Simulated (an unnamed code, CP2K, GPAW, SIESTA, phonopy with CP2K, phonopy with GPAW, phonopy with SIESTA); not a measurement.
# WS2 (P-6m2): zone-centre modes from displaced atoms

Is this structure of WS2 (P-6m2) stable at the zone centre, and do the programs agree?

Main program and level: unnamed code; DFT LDA, scalar-relativistic, plane waves, PAW (first level).

## Step 1: The starting structure

The cell holds 3 atoms: 1 W and 2 S. Its edges and angles: a = 3.170 Å, b = 3.170 Å, c = 20.000 Å, α = 90.0°, β = 90.0°, γ = 120.0°. Vacuum lies along c.

## Step 2: A first look

A cheap run with smearing and empty bands tells whether the crystal has a gap, which sets the smearing width and the k meshes later on.

The input, input.yaml:

```yaml
crystal:
  lattice:
    - [3.17, 0.0, 0.0]
    - [-1.585, 2.7453, 0.0]
    - [0.0, 0.0, 20.0]
  atoms:
    - { symbol: W, position: [0.333333, 0.666667, 0.5] }
    - { symbol: S, position: [0.666667, 0.333333, 0.5775] }
    - { symbol: S, position: [0.666667, 0.333333, 0.4225] }
  periodic: [true, true, false]
kpoints:
  mp_grid: { grid: [6, 6, 1] }
hamiltonian:
  xc: lda
scf:
  occupations: { method: gaussian, width: 0.1 }
output:
  forces: true
  stress: true
  eigenvalues: true
```

Command:

```sh
> dft run input.yaml --threads 2 --pin off --max-ram 5120MiB --backend cpu --events-out ev --progress --plain --runs-dir out
```

Numbers of over 12 decimals in the logs are rounded to 6 here.

What it wrote:

```text
Warning: crystal.periodic: the lattice vector that does not repeat stood 0.000° off the slab's normal, 20.000 Å along it as the deck builds it. The run solves the slab on a vector along the normal, 30.000 Å long, with every atom where it was (on the deck's vector they left 16.90 Å outside them, and the widest stretch free of ions among them is 1.55 Å). A fractional position that the run reports is one of the run's ce [...]
Warning: the atoms were moved onto the symmetric positions of the space group found under crystal.symmetry.tolerance 1.0e-5 (fractional; no operation is sought that the atoms, as they stand in a round, miss by more than twice it, and no atom is moved by as much as it), and the run uses the moved positions. Before a round's move an operation carried an atom to 4.23e-6 Å from where it should land, the largest such dist [...]
[...]
E_core_change = 0.589548  (= ΣΔE_core)
  E_smearing   = -0.000000  (= −TS)
  E_closure    = 0.000000  (closes the sum)
  Σ components = -11871.559590   (vs F -11871.559590, Δ=0.00e0)
--- Forces (eV/Å), atoms counted from 1 ---
  atom   1  W      0.00000000     0.00000000     0.00000000
  atom   2  S      0.00000000    -0.00000000    -0.11357756
  atom   3  S     -0.00000000    -0.00000000     0.11357756
  max |Σ_I F_I| component: 9.25e-18 eV/Å
--- 2D stress c σ (N/m, compression-positive) ---
       -2.826423       0.000000       0.000000
       -0.000000      -2.826423      -0.000000
        0.000000       0.000000       0.000000
  P = ½ c Tr σ = -2.8264 N/m
--- Band table (eV; the first three rows and the last of 7) ---
  k-point 0: bands = [... 9 lower, -8.0323, -7.6430, -7.6430, -5.9824, -3.0504, -3.0504, -2.8214, -2.8214]
  k-point 1: bands = [... 9 lower, -8.4803, -8.2500, -7.3047, -6.3135, -3.5509, -3.1724, -3.1631, -2.3184]
  k-point 2: bands = [... 9 lower, -9.1139, -7.8021, -7.6014, -7.1874, -3.3827, -3.3466, -2.3187, -1.3996]
  k-point 6: bands = [... 9 lower, -9.8291, -9.1961, -8.2591, -5.9981, -4.2031, -2.6074, -1.8432, -0.3472]
[key lines of the parts left out:]
SCF converged after 8 iterations
Free energy (F): -11871.559590 eV
Fermi energy:    -5.094351 eV
```

The job ended after 1.8 s (2 threads of Intel Xeon 6975P-C (Granite Rapids), shared host; peak memory 0.43 GiB; 3.3 s of CPU time).

Worked out from the results:

```
gap on the k-mesh : 1.779 eV
area per atom     : 2.901 Å²
```

A gap of 1.8 eV opens on this mesh, so the crystal is taken as an insulator.

## Step 3: Relaxation

Harmonic phonons need atoms free of forces, and the cell at zero pressure is wanted, so the reference level first brings cell and atoms to rest.

input.yaml, the sections that differ from step 2:

```yaml
kpoints:
  mp_grid: { grid: [9, 9, 1] }
scf:
  occupations: { method: gaussian, width: 0.02 }
relax:
  adjacent_minimum: "off"
  f_tol: 0.005
  max_steps: 80
  cell: { stress_2d_tol: 0.02 }
# crystal, hamiltonian, output: as in step 2
```

What it wrote:

```text
[...]
Crystal: 3 atoms, lattice volume = 261.078 Å³
Basis set: ecut = 420 eV, 5057 PW (Γ)
Bands: 17, of which v1, the nominal top of the filled ones, is band 13 counted from 1 (12 counted from 0)
Symmetry: 12 space group operations
[...]
k-points: 12 of 81 (time reversal used)
[...]
SCF iter   1: F=—  HF=-11871.581432 eV  |F-HF|=—  |Δ(HF+E_count)|=         —  Δρ=5.10e-3  dr2=1.55e-1  ethr=1.77e-3  ⟨swp⟩=16.2  Hψ=2157  notcnv=0
[...]
SCF iter   8: F=-11871.562399 eV  HF=-11871.562399 eV  |F-HF|=3.06e-8  |Δ(HF+E_count)|=   7.46e-9  Δρ=3.61e-6  dr2=3.58e-8  ethr=3.85e-10  ⟨swp⟩=11.1  Hψ=1344  notcnv=0
SCF 1 converged in 8 iterations: F = -11871.562399 eV  dr2 = 3.58e-8
[...]
relax step   1: F+E_penalty+E_count = -11871.56239928 eV  Δ(F+E_penalty+E_count) = +0.000e0 eV  max|allowed force component| = 1.181e-1 eV/Å  Δτ_max = 0.0000 Å  P = -2.833 N/m  Ω = 261.078 Å³  fix = [c, alpha, beta]  reactions: c -0.000 N/m  (8 SCF iters, dr2 threshold 1.00e-7 eV, accepted)
[...]
relax step   2: F+E_penalty+E_count = -11871.57837788 eV  Δ(F+E_penalty+E_count) = -1.598e-2 eV  max|allowed force component| = 1.471e-1 eV/Å  Δτ_max = 0.0250 Å  P = +0.910 N/m  Ω = 250.584 Å³  energy of the carried Pulay correction = +3.423e-4 eV  fix = [c, alpha, beta]  reactions: c +0.000 N/m  (7 SCF iters, dr2 threshold 3.00e-7 eV, accepted)
[...]
relax step   4: F+E_penalty+E_count = -11871.58339193 eV  Δ(F+E_penalty+E_count) = -2.891e-5 eV  max|allowed force component| = 8.094e-4 eV/Å  Δτ_max = 0.0013 Å  P = -0.004 N/m  Ω = 253.781 Å³  energy of the carried Pulay correction = +2.365e-4 eV  fix = [c, alpha, beta]  reactions: c -0.000 N/m  (5 SCF iters, dr2 threshold 2.56e-8 eV, accepted)
[...]
relax step   5: F+E_penalty+E_count = -11871.58316660 eV  Δ(F+E_penalty+E_count) = +2.253e-4 eV  max|allowed force component| = 6.734e-4 eV/Å  Δτ_max = 0.0000 Å  P = -0.005 N/m  Ω = 253.781 Å³  fix = [c, alpha, beta]  reactions: c -0.000 N/m  stress off target by 5.27e-3 N/m on what of the cell is left free  SCF on the basis re-selected at this cell (its energy is not comparable with the rows above)  (7 SCF iters)
basis re-selected at this cell: Δ(F+E_penalty+E_count) = +2.253e-4 eV, ΔP = -0.001 N/m vs the last step (what re-selecting the basis moved, of the pressure what is left beyond the Pulay correction that the steps carried, after the strain that the cell walked since its last selection, with what the two solves' SCF thresholds leave and, on support functions, any second-order correction that the steps lacked; it is no m [...]
SCF converged after 7 iterations
Free energy (F): -11871.583167 eV
[...]
Internal energy: -11871.583167 eV  (E = F + TS)
E sigma→0 (E₀):  -11871.583167 eV
Fermi energy:    -4.951980 eV
[...]
--- Forces (eV/Å), atoms counted from 1 ---
  atom   1  W     -0.00000000    -0.00000000     0.00000000
  atom   2  S      0.00000000     0.00000000    -0.00067337
  atom   3  S      0.00000000     0.00000000     0.00067337
  max |Σ_I F_I| component: 1.85e-17 eV/Å
--- 2D stress c σ (N/m, compression-positive) ---
       -0.005274       0.000000      -0.000000
        0.000000      -0.005274      -0.000000
       -0.000000      -0.000000      -0.000000
  P = ½ c Tr σ = -0.0053 N/m
--- Band table (eV; the first three rows and the last of 12) ---
  k-point 0: bands = [... 9 lower, -8.1466, -7.5027, -7.5027, -6.1018, -2.8920, -2.8920, -2.6980, -2.6980]
  k-point 1: bands = [... 9 lower, -8.5987, -7.8284, -7.2633, -6.1902, -3.2218, -3.0497, -2.8904, -2.5076]
  k-point 2: bands = [... 9 lower, -8.4777, -8.0420, -7.4650, -6.6944, -3.6501, -3.2040, -2.8105, -1.7786]
  k-point 11: bands = [... 9 lower, -9.8077, -9.2483, -8.3240, -5.9453, -3.9586, -2.6499, -1.7063, -0.0578]
--- Relaxed structure (4 steps of the walk, 4 accepted, 1 SCFs on fresh bases) ---
  F+E_penalty+E_count = -11871.58316660 eV   max|allowed force component| = 6.734e-4 eV/Å   (the final SCF, on the basis selected at the relaxed cell)
  cell:  # Å, volume = 253.7811 Å³
    - [3.125386, 0.0, 0]
    - [-1.562693, 2.706664, 0]
    - [0, 0, 30.0]
  atoms:
    - { symbol: W, position: [0.333333, 0.666667, 0.333333] }
    - { symbol: S, position: [0.666667, 0.333333, 0.385353] }
    - { symbol: S, position: [0.666667, 0.333333, 0.281314] }
```

It took 15 s on 2 threads; peak memory 0.51 GiB.

Relaxation path:

```
step  energy less that of the first step (eV)  largest force component (eV/Å)  volume (Å³)
   1                                   0.0000                          0.1181       261.08
   2                                  -0.0160                          0.1471       250.58
   3                                  -0.0210                          0.0202       253.90
   4                                  -0.0210                          0.0008       253.78
  5*                                  -0.0208                          0.0007       253.78
```

Relaxation steps marked * repeat the geometry before them on a plane-wave basis chosen anew for their cell, so energy and pressure can jump there.

Forces are held to the 12 operations that the run works with; a distortion that breaks them can't arise in this run.

```
cell as run  before  after  change
      a (Å)   3.170  3.125  -1.4 %
      b (Å)   3.170  3.125  -1.4 %
```

The atoms that moved most (Å, along periodic axes as changes of fractional coordinates times the final cell, across vacuum about the mean position):

```
atom     dx     dy      dz  length
  S2  0.000  0.000   0.011   0.011
  S3  0.000  0.000  -0.011   0.011
```

The relaxed structure:

```xyz
3
Lattice="3.1254 0.0000 0.0000 -1.5627 2.7067 0.0000 0.0000 0.0000 30.0000" Properties=species:S:1:pos:R:3
W     0.0000    1.8044   10.0000
S     1.5627    0.9022   11.5606
S     1.5627    0.9022    8.4394
```

Worked out from the results:

```yaml
gap_on_the_k_mesh: 1.987 eV
area_per_atom: 2.82 Å²
```

## Step 4: Tight relaxation

Linear response wants forces and stress near zero, so the relaxation is tightened. Mesh or smearing change with it, which can move the cell a little.

The input, input.yaml:

```yaml
crystal:
  lattice:
    - [3.1253864779, 0.0, 0.0]
    - [-1.562693239, 2.7066640865, 0.0]
    - [0.0, 0.0, 30.0]
  atoms:
    - { symbol: W, position: [0.3333333333, 0.6666666667, 0.3333333333] }
    - { symbol: S, position: [0.6666666667, 0.3333333333, 0.3853527033] }
    - { symbol: S, position: [0.6666666667, 0.3333333333, 0.2813139634] }
  periodic: [true, true, false]
kpoints:
  mp_grid: { grid: [9, 9, 1] }
hamiltonian:
  xc: lda
scf:
  occupations: { method: fixed }
output:
  forces: true
  stress: true
  eigenvalues: true
relax:
  adjacent_minimum: "off"
  f_tol: 0.001
  max_steps: 60
  cell: { stress_2d_tol: 0.002 }
```

What it wrote:

```text
[...]
Crystal: 3 atoms, lattice volume = 253.781 Å³
Basis set: ecut = 420 eV, 4925 PW (Γ)
Bands: 17, of which v1, the nominal top of the filled ones, is band 13 counted from 1 (12 counted from 0)
Symmetry: 12 space group operations
[...]
k-points: 12 of 81 (time reversal used)
[...]
SCF iter   1: F=—  HF=-11871.604138 eV  |F-HF|=—  |Δ(HF+E_count)|=         —  Δρ=5.31e-3  dr2=1.66e-1  ethr=1.77e-3  ⟨swp⟩=7.6  Hψ=1419  notcnv=0  defer=19
[...]
SCF iter   8: F=-11871.583167 eV  HF=-11871.583167 eV  |F-HF|=6.90e-8  |Δ(HF+E_count)|=   8.92e-8  Δρ=5.76e-6  dr2=8.01e-8  ethr=3.85e-10  ⟨swp⟩=16.9  Hψ=1865  notcnv=0
SCF 1 converged in 8 iterations: F = -11871.583167 eV  dr2 = 8.01e-8
[...]
relax step   1: F+E_penalty+E_count = -11871.58316656 eV  Δ(F+E_penalty+E_count) = +0.000e0 eV  max|allowed force component| = 6.212e-4 eV/Å  Δτ_max = 0.0000 Å  P = -0.005 N/m  Ω = 253.781 Å³  fix = [c, alpha, beta]  reactions: c -0.000 N/m  (8 SCF iters, dr2 threshold 1.00e-7 eV, accepted)
[...]
relax step   2: F+E_penalty+E_count = -11871.58316707 eV  Δ(F+E_penalty+E_count) = -5.077e-7 eV  max|allowed force component| = 1.961e-7 eV/Å  Δτ_max = 0.0000 Å  P = +0.001 N/m  Ω = 253.769 Å³  energy of the carried Pulay correction = +4.097e-7 eV  fix = [c, alpha, beta]  reactions: c +0.000 N/m  (6 SCF iters, dr2 threshold 3.52e-11 eV, accepted)
[...]
relax step   3: F+E_penalty+E_count = -11871.58316417 eV  Δ(F+E_penalty+E_count) = +2.900e-6 eV  max|allowed force component| = 3.023e-6 eV/Å  Δτ_max = 0.0000 Å  P = +0.001 N/m  Ω = 253.769 Å³  fix = [c, alpha, beta]  reactions: c +0.000 N/m  stress off target by 7.46e-4 N/m on what of the cell is left free  SCF on the basis re-selected at this cell (its energy is not comparable with the rows above)  (8 SCF iters)
[...]
SCF converged after 8 iterations
Free energy (F): -11871.583164 eV
[...]
Internal energy: -11871.583164 eV  (E = F + TS)
E sigma→0 (E₀):  -11871.583164 eV
Fermi energy:    -5.945275 eV
[...]
--- 2D stress c σ (N/m, compression-positive) ---
        0.000746       0.000000       0.000000
        0.000000       0.000746       0.000000
        0.000000       0.000000       0.000000
  P = ½ c Tr σ = 0.0007 N/m
--- Band table (eV; the first three rows and the last of 12) ---
  k-point 0: bands = [... 9 lower, -8.1468, -7.5026, -7.5026, -6.1020, -2.8917, -2.8917, -2.6977, -2.6977]
  k-point 1: bands = [... 9 lower, -8.5986, -7.8283, -7.2633, -6.1903, -3.2216, -3.0494, -2.8901, -2.5073]
  k-point 2: bands = [... 9 lower, -8.4776, -8.0419, -7.4650, -6.6945, -3.6501, -3.2038, -2.8102, -1.7783]
  k-point 11: bands = [... 9 lower, -9.8077, -9.2484, -8.3240, -5.9453, -3.9583, -2.6499, -1.7060, -0.0572]
--- Relaxed structure (2 steps of the walk, 2 accepted, 1 SCFs on fresh bases) ---
[...]
cell:  # Å, volume = 253.7691 Å³
    - [3.125312, 2.886689179344548e-11, 0.0]
    - [-1.562656, 2.706600, 0.0]
    - [0.0, 0.0, 30.0]
  atoms:
    - { symbol: W, position: [0.333333, 0.666667, 0.333333] }
    - { symbol: S, position: [0.666667, 0.333333, 0.385353] }
    - { symbol: S, position: [0.666667, 0.333333, 0.281314] }
```

Wall time 9.5 s (2 threads); peak memory 0.49 GiB; 18 s of CPU time.

Little changed from the start: no atom moved by 0.005 Å and no cell edge by 0.1 %.

## Step 5: Reference phonons by linear response

Linear response needs no supercell and no finite shift, so it serves as the reference. The response to a field is asked too, for the Born charges and infrared strengths.

The input, input.yaml:

```yaml
crystal:
  lattice:
    - [3.125312372, 0.0, 0.0]
    - [-1.562656186, 2.7065999089, 0.0]
    - [0.0, 0.0, 30.0]
  atoms:
    - { symbol: W, position: [0.3333333333, 0.6666666667, 0.3333333333] }
    - { symbol: S, position: [0.6666666667, 0.3333333333, 0.3853525478] }
    - { symbol: S, position: [0.6666666667, 0.3333333333, 0.2813141189] }
  periodic: [true, true, false]
kpoints:
  mp_grid: { grid: [9, 9, 1] }
hamiltonian:
  xc: lda
scf:
  occupations: { method: fixed }
output:
  eigenvalues: true
phonons:
  method: dfpt
  dielectric: true
```

What it wrote:

```text
Warning: phonons.dielectric: true without phonons.rigid_motions: the static dielectric tensor ε⁰ will be withheld (ε∞, Z* and the rows of modes are given); for a crystal or a slab, whose only rigid motions are the translations, set phonons.rigid_motions: translations
[...]
Crystal: 3 atoms, lattice volume = 253.769 Å³
Basis set: ecut = 420 eV, 4925 PW (Γ), exchange–correlation on 48×48×432 points (8 copies of the dense FFT grid, shifted against one another)
Bands: 17, of which v1, the nominal top of the filled ones, is band 13 counted from 1 (12 counted from 0)
Symmetry: 12 space group operations
k-points: 25 of 81 (irreducible under 2 space group operations, time reversal used)
[...]
SCF iter   1: F=—  HF=-11871.603891 eV  |F-HF|=—  |Δ(HF+E_count)|=         —  Δρ=5.31e-3  dr2=1.66e-1  ethr=1.77e-3  ⟨swp⟩=7.9  Hψ=2982  notcnv=0  defer=42
[...]
SCF iter  10: F=-11871.583146 eV  HF=-11871.583146 eV  |F-HF|=7.28e-12  |Δ(HF+E_count)|=  8.00e-10  Δρ=1.84e-7  dr2=8.73e-11  ethr=1.00e-12  ⟨swp⟩=19.7  Hψ=5709  notcnv=0
SCF 1 converged in 10 iterations: F = -11871.583146 eV  dr2 = 8.73e-11
[...]
NSCF: frozen V_eff on 2 k-points
DFPT response loops at Γ: preconditioner auto → none (the input reference at scf.mixing.eps_inf says where Resta's filter doesn't serve); β = 0.50; Broyden in place of MSR1
── the response to a field inside a basis, on 12×12×1 k-points: an SCF that follows is theirs, and a resumed run solves both again ──
Bands: 14, of which v1, the nominal top of the filled ones, is band 13 counted from 1 (12 counted from 0)
k-points: 42
[...]
Eigensolver: Dense (42 Hₖ)
SCF iter   1: F=—  HF=-11871.577393 eV  |F-HF|=—  |Δ(HF+E_count)|=         —  Δρ=8.19e-5  dr2=3.87e-6  ethr=1.00e-1
[...]
SCF iter   4: F=-11871.577394 eV  HF=-11871.577394 eV  |F-HF|=9.02e-10  |Δ(HF+E_count)|=   1.30e-6  Δρ=1.87e-6  dr2=3.58e-9  ethr=4.33e-9
SCF 1 converged in 4 iterations: F = -11871.577394 eV  dr2 = 3.58e-9
[...]
SCF converged after 10 iterations
Free energy (F): -11871.583146 eV
[...]
Internal energy: -11871.583146 eV  (E = F + TS)
E sigma→0 (E₀):  -11871.583146 eV
Fermi energy:    -5.945306 eV
[...]
--- Band table (eV; the first three rows and the last of 25) ---
  k-point 0: bands = [... 9 lower, -8.1468, -7.5026, -7.5026, -6.1020, -2.8918, -2.8918, -2.6978, -2.6978]
  k-point 1: bands = [... 9 lower, -8.5986, -7.8284, -7.2633, -6.1904, -3.2217, -3.0494, -2.8902, -2.5073]
  k-point 2: bands = [... 9 lower, -8.4777, -8.0419, -7.4651, -6.6945, -3.6501, -3.2038, -2.8103, -1.7783]
  k-point 24: bands = [... 9 lower, -9.6564, -8.8986, -7.5881, -6.7259, -3.6138, -2.5906, -2.5522, -0.7669]
--- Phonons (Γ-DFPT): 4 representative perturbations + reference, on 25 of 81 k-points (Σ response iterations 23) ---
  k mesh reduced under 2 symmetry operations, with k and −k counted as one. Each operation leaves every solved perturbation unchanged. A smaller set is not considered because the run solves the response to a homogeneous field
  ASR residual: 7.125e-4 → 0.000e0 eV/Å²; symmetrization residual: 1.084e-5 eV/Å²
  ASR residual per site (eV/Å²): 7.13e-4 1.64e-5 1.64e-5
  Γ frequencies (cm⁻¹): 0.00 0.00 0.00 299.38 299.38 360.74 360.74 421.24 442.77
  ε∞ (high-frequency dielectric tensor):
        3.576471     0.000000    -0.000000
        0.000000     3.576471    -0.000000
       -0.000000    -0.000000     1.170639
  α∞ (the layer's polarisability for a field applied outside it; Å, Gaussian; ε∞ is over the cell's 30.000 Å):
        6.150872     0.000000    -0.000000
        0.000000     6.150872    -0.000000
       -0.000000    -0.000000     0.407371
  ε⁰ (static dielectric tensor): not given — the deck does not say what the cell's rigid motions are, and on a molecule in a box or a wire the rigid rotations would enter the sum over the modes at Γ. For a crystal or a slab, whose only rigid motions are the translations, set phonons.rigid_motions: translations.
  Born effective charges Z* (e; rows j = field, columns β = displacement):
    site 0:
        -0.70642   -0.00000    0.00000
        -0.00000   -0.70642    0.00000
         0.00000    0.00000   -0.06698
    site 1:
         0.35321    0.00000    0.00000
         0.00000    0.35321   -0.00000
         0.00000   -0.00000    0.03349
    site 2:
         0.35321    0.00000   -0.00000
         0.00000    0.35321    0.00000
        -0.00000    0.00000    0.03349
  Z* charge neutrality: 1.037e-3 e pre-enforcement
  solved inside a basis spanned on kpoints, on 12×12×1 k-points transformed towards the longest dipole: ε∞ is read to err by 9.8e-3, Z* by 1.5e-2 e (field_mesh: kpoints solves on kpoints); Z* is corrected for what the basis lacks
  optical modes at Γ without the LO–TO term, one row a degenerate level:
      ω (cm⁻¹)  modes    IR ((D/Å)²/amu)
        299.38      2             0.0000
        360.74      2             0.4844
        421.24      1             0.0000
        442.77      1             0.0022
```

Run time: 78 s. Hardware: 2 threads; peak memory 1 GiB.

Worked out from the results:

| Quantity | Value |
| --- | --- |
| sum-rule residual before enforcement | 7.13e-4 eV/Å² |
| miss of the charge sum rule | 0.001037 e |
| estimated error of the dielectric tensor | 0.009820 |
| estimated error of the Born charges | 0.01512 e |
| highest optical zone-centre mode (no LO-TO term) | 442.8 cm⁻¹ |
| lowest optical zone-centre mode | 299.4 cm⁻¹ |
| mean high-frequency dielectric constant | 2.775 |
| largest Born charge in size (third of the trace) | 0.4933 e |

No LO-TO term; unit eigenvectors of the mass-weighted matrix. Modes at Γ, with each element's share of the kinetic energy:

```
mode  frequency (cm⁻¹)  W %  S %
   1               0.0   74   26
   2               0.0   74   26
   3               0.0   74   26
   4             299.4    0  100
   5             299.4    0  100
   6             360.7   26   74
   7             360.7   26   74
   8             421.2    0  100
   9             442.8   26   74
```

Displacements in mode 5 (299.4 cm⁻¹), the largest set to 1:
```
W1   0.00  0.00  0.00
S2   1.00  0.35  0.00
S3  -1.00 -0.35  0.00
```

Displacements in mode 9 (442.8 cm⁻¹), the largest set to 1:
```
W1   0.00  0.00 -0.35
S2   0.00  0.00  1.00
S3   0.00  0.00  1.00
```

Transverse modes. Lines of the infrared spectrum (strongest = 100):

```
position (cm⁻¹)  label  IR intensity ((D/Å)²/amu), degenerate modes summed, relative
            299    E''                                                           0.0
            361     E'                                                           100
            421    A1'                                                           0.0
            443   A2''                                                           0.5
```

The lowest optical mode at Γ lies at 299 cm⁻¹.

[end of part 1 of 3]

[Host names and launcher messages were left out of these logs when they were recorded.]

[Logs are printed without paths, hosts, clocks, repeated set-up lines and the standing remarks that a program may print on its own settings, such as how far it seeks lower states.]

[Hosts, paths, dates, database ids (printed as entryN), source tags and the programs' standing remarks are cut or masked in the printed files.]
